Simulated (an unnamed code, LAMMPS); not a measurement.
# Aqueous Mg2+ and SO4 2-, 1.6 mol of salt per kg of water at 330 K (111 atoms): cheaper and dearer calculations compared, part 3 of 4

One fixed geometry of aqueous Mg2+ and SO4 2-, 1.6 mol of salt per kg of water at 330 K (111 atoms) is solved on a ladder of settings. A setting counts as converged where the r.m.s. difference of forces stays under 1 % of the r.m.s. force.

unnamed code; Kohn-Sham DFT, PBE+D3(BJ), PAW (set soft_2), plane waves.

The cell: 39 O, 1 S, 70 H and 1 Mg. The network of contacts between molecules at the start is that of the classical potential that made the cell. The density was typed from a rule of thumb and may lie off the real one at this temperature. Only the Γ point is sampled in the main run, in a cell whose shortest periodic width is 10 Å.

So far. Step 5 (Functional HSE06+D3(BJ)): Forces differ from the reference by 360 meV/Å r.m.s., 60 % of their size; the pressure by -2.6 GPa and the gap by +1.9 eV. It took 78 s and 15 cycles; the reference's time can't be set against it, since the two runs asked for unlike analyses. Step 6 (Spin polarised): Forces differ from the reference by 0.012 meV/Å r.m.s., 0.0019 % of their size. The run ended on the unpolarised solution; from a start without moments that doesn't show that none is preferred.

### 7. Support functions high

The cell is solved in localised support functions. Besides, the program derives a nominal cutoff of 631 eV for this run, against the reference's 420.

This step: Kohn-Sham DFT, PBE+D3(BJ), PAW (set soft_2), localised support functions (high) (unnamed code).

Input file input.yaml:

```yaml
crystal:
  lattice:
    - [10.16539, 0.0, 0.0]
    - [0.0, 10.16539, 0.0]
    - [0.0, 0.0, 10.16539]
  atoms:
    [... the 111 atom lines of step 3 ...]
kpoints:
  mp_grid: { grid: [1, 1, 1] }
hamiltonian:
  xc: pbe
  dispersion: d3bj
scf:
  occupations: { method: gaussian, width: 0.05 }
  eigensolver: { kind: { support_functions: { accuracy: high } } }
  max_iter: 150
output:
  forces: true
  stress: true
  populations: true
  dos:
    method: { smearing: { sigma: 0.08 } }
    de: 0.1
    projected: { site_lists: { H: [H], Mg: [Mg], O: [O], S: [S] } }
  eigenvalues: true
```

Launch:

```
$ dft run input.yaml --threads 8 --pin off --max-ram 15872MiB --backend cpu --events-out ev --progress --plain --runs-dir out
```

Numbers of over 12 decimals in the logs are rounded to 6 here.

The program printed:

```text
Warning: scf.eigensolver.kind.support_functions: disabling space-group detection — the functions' gradient is summed over unrotated k-points, so no spatial operation reduces the k-mesh or symmetrises the density; time reversal is kept, so that k and −k are solved as one point where they differ and the mesh holds both, and exact exchange and, on two spinor components, a DFT+U term hold to it where the run has them: [...]
Warning: basis.ecutwfc = 631 eV, auto-derived: no grid that the accuracy of the support functions lays serves the files at the lower one that their records recommend; a deck with other species or settings can derive another value
settings of this run that can trade accuracy for cost: scf.eigensolver.kind.support_functions [...]
[...]
Crystal: 111 atoms, lattice volume = 1050.442 Å³
Basis set: ecut = 631 eV, 37705 PW (Γ), exchange–correlation on 216×216×216 points (8 copies of the dense FFT grid, shifted against one another)
Bands: 192, of which v1, the nominal top of the filled ones, is band 160 counted from 1 (159 counted from 0)
Symmetry: 1 space group operations
k-points: 1
[...]
SCF iter   1: F=—  HF=-26083.544210 eV  |F-HF|=—  |Δ(HF+E_count)|=         —  Δρ=1.03e-1  dr2=9.21e1  ethr=1.00e-1
[...]
SCF iter  16: F=—  HF=-26087.472605 eV  |F-HF|=—  |Δ(HF+E_count)|=   2.94e-4  Δρ=9.90e-7  dr2=9.86e-9  ethr=9.35e-12  κ⁻¹=4.2e-7(r=7)
SCF iter  17: F=-26087.472796 eV  HF=-26087.472796 eV  |F-HF|=3.57e-10  |Δ(HF+E_count)|=   1.91e-4  Δρ=4.72e-7  dr2=3.03e-9  ethr=3.08e-12
SCF 1 converged in 17 iterations: F = -26087.474806 eV  dr2 = 3.03e-9
[...]
output.dos: on the support functions the solved levels are converged up to 6.089 eV from the Fermi level, so that the curves end at 5.578 eV, below the run's highest bands: a larger scf.n_extra_bands or scf.max_iter (beside forces or a stress its default or more) can extend them
SCF converged after 17 iterations
[...]
Free energy (F): -26087.474806 eV
[...]
Internal energy: -26087.474806 eV  (E = F + TS)
E sigma→0 (E₀):  -26087.474806 eV
Fermi energy:    0.499410 eV
[...]
Σ components = -26087.474806   (vs F -26087.474806, Δ=0.00e0)
--- Forces (eV/Å), atoms counted from 1 ---
  atom   1  O     -1.37817386    -0.08803833    -0.00489178
  atom   2  S      0.11613954    -0.44049853     0.34475768
  atom   3  O      0.23365983    -0.93980894     2.99394431
  atom   4  O      0.69748515    -1.79703290    -2.77116472
[...]
atom 111  Mg     0.54710887    -0.32494346     0.33412623
  max |Σ_I F_I| component: 1.43e-3 eV/Å
--- Stress (GPa, compression-positive) ---
       -1.319701       0.436122      -0.080042
        0.436123      -1.224868      -0.121679
       -0.080042      -0.121679      -0.627701
  P = ⅓ Tr σ = -1.0574 GPa (-10.574 kbar)
--- Band table (eV) ---
[...]
--- Löwdin populations: 111 sites ---
  site symbol       q [e]
     0      O      6.7505
     1      S      3.4192
     2      O      6.7773
[...]
110     Mg      8.3755
  spilling = 0.011451 (of n_electrons = 320.000000)
[...]
```

It took 4.5 min on 8 threads of Arm Neoverse V1, shared host; peak memory 8.4 GiB.

The program notes that the band table was not solved further than the SCF left it and it switched symmetry off.

Keys that differ from the reference: support_functions.accuracy = "high" and scf.max_iter = 150.

Forces differ from the reference by 12 meV/Å r.m.s., 2.0 % of their size, over a tolerance of 1 %; the energy by -6.2 meV/atom and the pressure by -0.086 GPa. It took 4.5 min and 17 cycles; the reference's time can't be set against it, since the two runs asked for unlike analyses.

### 8. Norm-conserving potentials (1240 eV)

Another set of potentials is tried, to see how much of the result hangs on them. Both sets freeze the same number of core electrons. Besides, the cutoff goes from 420 to 1240 eV.

This step: Kohn-Sham DFT, PBE+D3(BJ), norm-conserving pseudopotentials, plane waves (unnamed code).

input.yaml, the sections that differ from step 7:

```yaml
hamiltonian:
  xc: pbe
  dispersion: d3bj
  pseudopotentials: { kind: nc }
scf:
  occupations: { method: gaussian, width: 0.05 }
output:
  forces: true
  stress: true
  populations: true
  dos:
    method: { smearing: { sigma: 0.1 } }
    de: 0.1
    projected: { site_lists: { H: [H], Mg: [Mg], O: [O], S: [S] } }
  eigenvalues: true
# crystal, kpoints: as in step 7
```

The program printed:

```text
[...]
Crystal: 111 atoms, lattice volume = 1050.442 Å³
Basis set: ecut = 1240 eV, 104199 PW (Γ), exchange–correlation on 240×240×240 points (8 copies of the dense FFT grid, shifted against one another)
Bands: 271, of which v1, the nominal top of the filled ones, is band 160 counted from 1 (159 counted from 0)
Symmetry: 1 space group operations
[...]
k-points: 1
[...]
SCF iter   1: F=—  HF=-21190.785967 eV  |F-HF|=—  |Δ(HF+E_count)|=         —  Δρ=1.25e-1  dr2=1.30e2  ethr=3.10e-3  ⟨swp⟩=6.0  Hψ=1438  notcnv=0  defer=62
[...]
SCF iter  10: F=—  HF=-21151.277287 eV  |F-HF|=—  |Δ(HF+E_count)|=   9.70e-7  Δρ=9.80e-6  dr2=7.33e-7  ethr=5.30e-10  ⟨swp⟩=3.0  Hψ=341  notcnv=0  defer=104
SCF iter  11: F=-21151.277287 eV  HF=-21151.277287 eV  |F-HF|=1.59e-8  |Δ(HF+E_count)|=   4.58e-9  Δρ=1.70e-6  dr2=2.31e-8  ethr=3.13e-11  ⟨swp⟩=17.0  Hψ=2458  notcnv=0
SCF 1 converged in 11 iterations: F = -21151.277287 eV  dr2 = 2.31e-8
SCF converged after 11 iterations
Free energy (F): -21151.277287 eV
[...]
Internal energy: -21151.277287 eV  (E = F + TS)
E sigma→0 (E₀):  -21151.277287 eV
Fermi energy:    0.490181 eV
[...]
Σ components = -21151.277287   (vs F -21151.277287, Δ=0.00e0)
--- Forces (eV/Å), atoms counted from 1 ---
  atom   1  O     -1.38414677    -0.09000491    -0.01251795
  atom   2  S      0.10409284    -0.42460073     0.35070981
  atom   3  O      0.23611556    -0.95416230     3.01527056
  atom   4  O      0.70651198    -1.81315999    -2.79477305
[...]
atom 111  Mg     0.55096440    -0.32166073     0.34064878
  max |Σ_I F_I| component: 1.40e-4 eV/Å
--- Stress (GPa, compression-positive) ---
       -1.408138       0.429902      -0.083881
        0.429902      -1.329220      -0.120492
       -0.083881      -0.120492      -0.717839
  P = ⅓ Tr σ = -1.1517 GPa (-11.517 kbar)
--- Band table (eV) ---
[...]
--- Löwdin populations: 111 sites ---
  site symbol       q [e]
     0      O      6.7531
     1      S      3.4070
     2      O      6.7815
[...]
110     Mg      8.3799
  spilling = 0.011894 (of n_electrons = 320.000000)
```

It took 26 s on 8 threads; peak memory 4.1 GiB; 3.3 min of CPU time.

Forces differ from the reference by 23 meV/Å r.m.s., 3.9 % of their size; the pressure by -0.18 GPa and the gap by -0.011 eV. It took 26 s and 11 cycles; the reference's time can't be set against it, since the two runs asked for unlike analyses.

### 9. K-mesh 2×2×2

A denser mesh tests the sampling of the Brillouin zone.

This step: Kohn-Sham DFT, PBE+D3(BJ), PAW (set soft_2), plane waves (unnamed code).

input.yaml, the sections that differ from step 8:

```yaml
kpoints:
  mp_grid: { grid: [2, 2, 2] }
hamiltonian:
  xc: pbe
  dispersion: d3bj
output:
  forces: true
  stress: true
  populations: intrinsic
  dos:
    method: { smearing: { sigma: 0.08 } }
    de: 0.1
    projected: { site_lists: { H: [H], Mg: [Mg], O: [O], S: [S] } }
  eigenvalues: true
# crystal, scf: as in step 8
```

The program printed:

```text
[...]
Crystal: 111 atoms, lattice volume = 1050.442 Å³
Basis set: ecut = 420 eV, 20377 PW (Γ), exchange–correlation on 144×144×144 points (8 copies of the dense FFT grid, shifted against one another)
Bands: 271, of which v1, the nominal top of the filled ones, is band 160 counted from 1 (159 counted from 0)
Symmetry: 1 space group operations
[...]
k-points: 8
[...]
SCF iter   1: F=—  HF=-26086.936907 eV  |F-HF|=—  |Δ(HF+E_count)|=         —  Δρ=3.07e-3  dr2=9.28e-2  ethr=1.77e-3  ⟨swp⟩=5.5  Hψ=9564  notcnv=0  defer=544
[...]
SCF iter   8: F=—  HF=-26086.864870 eV  |F-HF|=—  |Δ(HF+E_count)|=   5.29e-7  Δρ=4.75e-6  dr2=2.04e-7  ethr=2.99e-10  ⟨swp⟩=2.0  Hψ=2578  notcnv=0  defer=838
SCF iter   9: F=-26086.864870 eV  HF=-26086.864870 eV  |F-HF|=4.79e-9  |Δ(HF+E_count)|=   8.32e-9  Δρ=1.35e-6  dr2=1.61e-8  ethr=3.13e-11  ⟨swp⟩=14.6  Hψ=14261  notcnv=0
SCF 1 converged in 9 iterations: F = -26086.864870 eV  dr2 = 1.61e-8
[...]
SCF converged after 9 iterations
Free energy (F): -26086.864870 eV
[...]
Internal energy: -26086.864870 eV  (E = F + TS)
E sigma→0 (E₀):  -26086.864870 eV
Fermi energy:    0.500009 eV
[...]
Σ components = -26086.864870   (vs F -26086.864870, Δ=0.00e0)
--- Forces (eV/Å), atoms counted from 1 ---
  atom   1  O     -1.37148601    -0.08906997    -0.00557267
  atom   2  S      0.09966731    -0.43946965     0.34781139
  atom   3  O      0.23982070    -0.94192102     2.99685864
  atom   4  O      0.70289130    -1.80425941    -2.77521185
[...]
atom 111  Mg     0.54652168    -0.32533974     0.33488372
  max |Σ_I F_I| component: 5.93e-5 eV/Å
--- Stress (GPa, compression-positive) ---
       -1.246437       0.436450      -0.083864
        0.436449      -1.138621      -0.119521
       -0.083864      -0.119521      -0.555037
  P = ⅓ Tr σ = -0.9800 GPa (-9.800 kbar)
--- Band table (eV; the first three rows and the last of 8) ---
[...]
--- intrinsic populations: 111 sites ---
  site symbol       q [e]
     0      O      6.8717
     1      S      3.4674
     2      O      6.9131
[...]
110     Mg      8.3764
  spilling = 0.000000 (of n_electrons = 320.000000)
```

Run time: 51 s. Hardware: 8 threads; peak memory 8.7 GiB.

Forces differ from the reference by 3.1 meV/Å r.m.s., 0.52 % of their size, within a tolerance of 1 %; the energy by -0.75 meV/atom. It took 51 s and 9 cycles; the reference's time can't be set against it, since the two runs asked for unlike analyses.

### 10. The ladder side by side

Each row is set against the plane-wave reference (Kohn-Sham DFT, PBE+D3(BJ), PAW (set soft_2), plane waves; r.m.s. force component 0.599 eV/Å). Energies are set beside the reference only for runs with its functional, potentials and electron count. Times are for 8 threads of Arm Neoverse V1, shared host. The reference's time includes ELF and grids, which some other runs skip.

```
                                 run  Δ force, r.m.s. (meV/Å)  share of r.m.s. force (%)  Δ energy (meV/atom)  Δ pressure (GPa)  Δ gap (eV)  cycles     time  host memory (GiB)
                           reference                        -                          -                    -                 -           -       9      8 s                1.2
               dispersion D3(BJ)+ATM                    0.236                     0.0394                    -            0.0673           0       9    8.9 s                1.2
             functional HSE06+D3(BJ)                      360                       60.1                    -             -2.57        1.86      15     78 s                2.5
                    spin polarised §                    0.012                     0.0019                    0                 0           0      11    8.5 s                1.4
              support functions high                     12.1                       2.03                -6.25            -0.086      8.0e-4      17  4.5 min                8.4
norm-conserving potentials (1240 eV)                     23.4                       3.91                    -            -0.180     -0.0106      11     26 s                4.1
                        k-mesh 2×2×2                     3.13                      0.523               -0.750           -0.0086     -0.0011       9     51 s                8.7
```

§ No starting moments were typed, so this run doesn't test for magnetism.

### 11. The reference in detail

The comparisons rest on this run, so its electronic structure is set out here.

Neighbours are counted within 1.21 Å (H-O), 2.52 Å (O-Mg), 1.88 Å (O-S).

Length of the force by element and coordination:

```
element  coordination  atoms  mean length of the force (eV/Å)  spread  least   most
      H           all     70                            0.920   0.324  0.179   1.53
     Mg           all      1                            0.719       0  0.719  0.719
      O           all     39                            0.927   0.686  0.280   3.37
      O             1      4                             2.64   0.773   1.38   3.37
      O             2     29                            0.727   0.289  0.280   1.24
      O             3      6                            0.753   0.270  0.435   1.13
      S           all      1                            0.571       0  0.571  0.571
```

Löwdin charges by element and coordination (they lack the spilled electrons, 0.033 e an atom on average):

```
element  coordination  atoms  mean charge (e)  spread   least    most
      H           all     70            0.388  0.0106   0.367   0.418
     Mg           all      1             1.62       0    1.62    1.62
      O           all     39           -0.711  0.0357  -0.785  -0.647
      O             1      4           -0.768   0.014  -0.785  -0.751
      O             2     29           -0.693   0.019  -0.735  -0.647
      O             3      6           -0.761  0.0095  -0.774  -0.752
      S           all      1             2.58       0    2.58    2.58
```

Density of states as counts of states in windows of 1 eV (from the Fermi level), total and the larger projections:

```
from (eV)  to (eV)  total   O p  H s  O s
      -10       -9   32.5  22.1  9.2  0.4
       -9       -8   34.2  23.8  9.2  0.5
       -8       -7    8.9   6.3  1.4  0.5
       -7       -6   16.7  13.3  1.6  1.5
       -6       -5   29.7  24.7  2.0  2.4
       -5       -4   27.9  24.8  0.9  1.7
       -4       -3   46.0  44.8  0.3  0.4
       -3       -2   33.7  33.2  0.1  0.1
       -2        2    0.0   0.0  0.0  0.0
        2        3    2.0   0.1  1.3  0.5
        3        4    4.0   0.4  2.4  0.6
        4        5   11.3   1.1  6.3  1.7
```

Between -26 and -10 eV lie 80 more states.

The levels nearest the highest filled one (over half full), pooled over k-points and spins:

```
level less the highest filled one (eV)  occupation
                                -0.251           2
                                -0.232           2
                                -0.202           2
                                -0.107           2
                               -0.0902           2
                                     0           2
                                  4.49           0
                                  5.98           0
                                  6.17           0
                                  6.38           0
                                  6.51           0
                                  6.59           0
```

ELF in the bc plane at fractional x = 0.022, with atoms of S and H and O within 0.2 Å of it. It is the smooth field of the valence electrons, not physical close to the nuclei.

Ten even steps from '_' (0.00) to '@' (0.96), each cell a mean:
```
____________::**%%%%**==....++%%%%%%%%++..________________
____________::**%%##**--..::##%%######==..__....__________
--::..______--%%@@%%++::__::**%%######==::==****--____::==
**++==..____::##@@%%==______--++####++==**##%%%%++__..++**
**####--__..__..----..______..--==::__==%%####%%**..++##**
++####::::**++--..________::==**##**--==######%%**::##%%**
----::::##@@%%##****--__..++##%%##%%**====**####--..++**==
______--%%##++##@@@@##....++%%%%%%##**::....::..______....
______--##**++##@@@@##..__--**%%%%##++..__..----..________
______--##%%##**++++--______..::--::..____--++**++==::____
______::++**++--....________..==####--____--**##%%##--..__
________......____________::==%%@@@@++..__::**%%%%**--..__
________________....____..++####**%%##--__..==**++--..____
____________::++**==..__..**##**==%%%%==______....________
__________::++##%%**::____==####%%@@##--__________________
__________::++####++::____..--++****--..__________________
__________..::--==::..________......______________________
______________......______________________________________
______________....________________________________________
__________________________________________________________
____..____________________________________________________
....::....__________________________________________::::..
..::--::..____..----::____________________________..::==::
..::::..____..==####++::____..--++++++--____________......
```
Columns run along b (10.2 Å), rows up along c (10.2 Å). Atoms in or near the plane, at fractional coordinates: S at (0.63, 0.80), H at (0.28, 0.86), O at (0.55, 0.43), H at (0.57, 0.53), O at (0.21, 0.66), H at (0.31, 0.66).

Electrostatic potential energy in the bc plane at fractional x = 0.022, with atoms of S and H and O within 0.2 Å of it. With pseudopotentials it is smooth inside the atoms' cores, unlike the true potential.

Ten even steps from '_' (-39 eV) to '@' (5 eV), each cell a mean:
```
@@@@@@@@@@@@@@@@@@%%@@@@@@@@@@##==++%%@@@@@@@@@@@@@@@@@@@@
@@@@@@@@@@@@@@%%####%%@@@@@@%%--____++%%@@@@@@@@@@@@@@@@@@
@@@@@@@@@@@@%%**::**%%@@@@@@%%==____--**%%@@@@@@@@@@@@@@@@
@@@@@@@@@@@@%%++::**%%@@@@@@@@##--____..======##@@@@@@@@@@
%%%%##%%@@@@@@%%%%%%@@@@@@@@@@##::____________::%%%%##%%%%
%%##**%%@@@@@@@@@@@@@@@@@@@@@@##--______--....--%%##==**%%
@@%%%%@@%%++==**%%%%%%@@@@@@%%==..::--++######%%@@%%##%%@@
@@@@@@@@++______::::##@@@@@@%%--..==##%%%%@@@@@@@@@@@@@@@@
@@@@@@@@++____..====##@@@@@@@@%%##%%@@@@@@%%%%%%@@@@@@@@@@
@@@@@@@@%%**++##%%%%@@@@@@@@@@@@%%%%@@@@@@@@%%%%%%@@@@@@@@
@@@@@@@@%%%%@@@@@@@@@@@@@@@@@@##::==%%@@@@@@@@%%%%@@@@@@@@
@@@@@@@@@@@@@@@@@@@@@@@@@@@@%%**__--%%@@@@@@@@@@%%@@@@@@@@
@@@@@@@@@@@@@@@@@@@@@@@@@@@@**..__::%%@@@@@@@@@@@@@@@@@@@@
@@@@@@@@@@@@@@@@@@@@@@@@@@@@++____..##@@@@@@@@@@@@@@@@@@@@
@@@@@@@@@@@@@@@@@@@@@@@@@@@@##--::++@@@@@@@@@@@@@@@@@@@@@@
@@@@@@@@@@@@@@@@@@@@@@@@@@@@@@@@@@@@@@@@@@@@@@@@@@@@@@@@@@
@@@@@@@@@@@@@@@@%%@@@@@@@@@@@@@@@@@@@@@@@@@@@@@@@@@@@@@@@@
@@@@@@@@@@@@@@@@%%@@@@@@@@@@@@@@@@@@@@@@@@@@@@@@@@@@@@@@@@
@@@@@@@@@@@@@@@@@@@@@@@@@@@@@@@@@@@@@@@@@@@@@@@@@@@@@@@@@@
@@@@@@@@@@@@@@@@@@@@@@@@@@@@@@@@@@@@@@@@@@@@@@@@@@@@@@@@@@
@@@@@@@@@@@@@@@@@@@@@@@@@@@@@@@@@@@@@@@@@@@@@@@@@@@@@@@@@@
@@@@@@@@@@@@@@@@@@@@@@@@@@@@@@@@@@@@@@@@@@@@@@@@@@@@@@%%%%
@@@@@@@@@@@@@@@@@@@@@@@@@@@@@@@@@@@@@@@@@@@@@@@@@@@@@@%%%%
@@@@@@@@@@@@@@@@@@@@@@@@@@@@@@@@@@@@@@@@@@@@@@@@@@@@@@@@@@
```
Columns run along b (10.2 Å; values clipped at the 3rd and 97th percentile), rows up along c (10.2 Å). Atoms in or near the plane, at fractional coordinates: S at (0.63, 0.80), H at (0.28, 0.86), O at (0.55, 0.43), H at (0.57, 0.53), O at (0.21, 0.66), H at (0.31, 0.66).

Mean Löwdin charges: H +0.39, Mg +1.62, O -0.71, S +2.58 e (they miss 1.1 % of the electrons, so they add up to more than the cell's charge). The largest share in the top eV of filled states is O p (99 % of the projected weight), and in the lowest eV of empty states H s (68 % of the projected weight).

(Part 3 of 4 ends here.)

[Logs are printed without paths, hosts, clocks, repeated set-up lines and the standing remarks that a program may print on its own settings, such as how far it seeks lower states.]

[Hosts, paths, dates, database ids (printed as entryN), source tags and the programs' standing remarks are cut or masked in the printed files.]
